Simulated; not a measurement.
Records of electronic-structure calculations.

```cif
data_gas
_symmetry_space_group_name_H-M 'P 1'
_symmetry_Int_Tables_number 1
_cell_length_a 3.5805
_cell_length_b 3.5805
_cell_length_c 29.2802
_cell_angle_alpha 90.000
_cell_angle_beta 90.000
_cell_angle_gamma 120.000
_cell_volume 325.08
loop_
_atom_site_label
_atom_site_type_symbol
_atom_site_fract_x
_atom_site_fract_y
_atom_site_fract_z
_atom_site_occupancy
S1 S 0.33333 0.66667 0.29030 1
Ga2 Ga 0.00000 0.00000 0.32767 1
Ga3 Ga 0.00000 0.00000 0.41106 1
S4 S 0.33333 0.66667 0.44823 1
S5 S 0.00000 0.00000 0.55177 1
Ga6 Ga 0.33333 0.66667 0.58894 1
Ga7 Ga 0.33333 0.66667 0.67233 1
S8 S 0.00000 0.00000 0.70970 1
_calc_subject 'Simulated STM of Ga2S2, 2 layers, AA''
_calc_method 'plane-wave DFT, PBE-D4, built-in PAW; Tersoff-Hamann images (and 5 further levels or steps)'
_calc_program 'unnamed code'
_calc_settings_of_one_run 'cutoff 420 eV, 18×18×1 k-mesh, smearing width 0.05 eV, surface Ga2S2, 2 layers, AA', biases (-1, -1.5, -2.5, 1, 1.5, 2.5) V, heights (2.5, 4) Å'
_calc_cost '7 runs, 5.9 min in all on 4 threads of Arm Neoverse V2, shared host (the runs of this entry)'
_calc_notes 'The program’s warnings: published levels not confirmed and xc potential rough in thin density.'
_calc_ionisation_energy_upper_face '5.93 eV'
_calc_filled_states_sample_bias_minus_1p5_v_setpoint_the_mean_density_at_2p5_a 'corrugation 0.55 Å, highest over S'
_calc_filled_states_sample_bias_minus_1p5_v_setpoint_the_mean_density_at_4_a 'corrugation 0.12 Å, highest over S'
_calc_filled_states_sample_bias_minus_2p5_v_setpoint_the_mean_density_at_2p5_a 'corrugation 0.76 Å, highest over S'
_calc_filled_states_sample_bias_minus_2p5_v_setpoint_the_mean_density_at_4_a 'corrugation 0.20 Å, highest over S'
_calc_empty_states_sample_bias_plus_1p5_v_setpoint_the_mean_density_at_2p5_a 'corrugation 0.30 Å, highest over S'
_calc_empty_states_sample_bias_plus_1p5_v_setpoint_the_mean_density_at_4_a 'corrugation 0.12 Å, highest over S'
_calc_empty_states_sample_bias_plus_2p5_v_setpoint_the_mean_density_at_2p5_a 'corrugation 0.19 Å, highest over S'
_calc_empty_states_sample_bias_plus_2p5_v_setpoint_the_mean_density_at_4_a 'corrugation 0.040 Å, highest over S'
```

[Logs are printed without paths, hosts, clocks, repeated set-up lines and the standing remarks that a program may print on its own settings, such as how far it seeks lower states.]

[Hosts, paths, dates, database ids (printed as entryN), source tags and the programs' standing remarks are cut or masked in the printed files.]
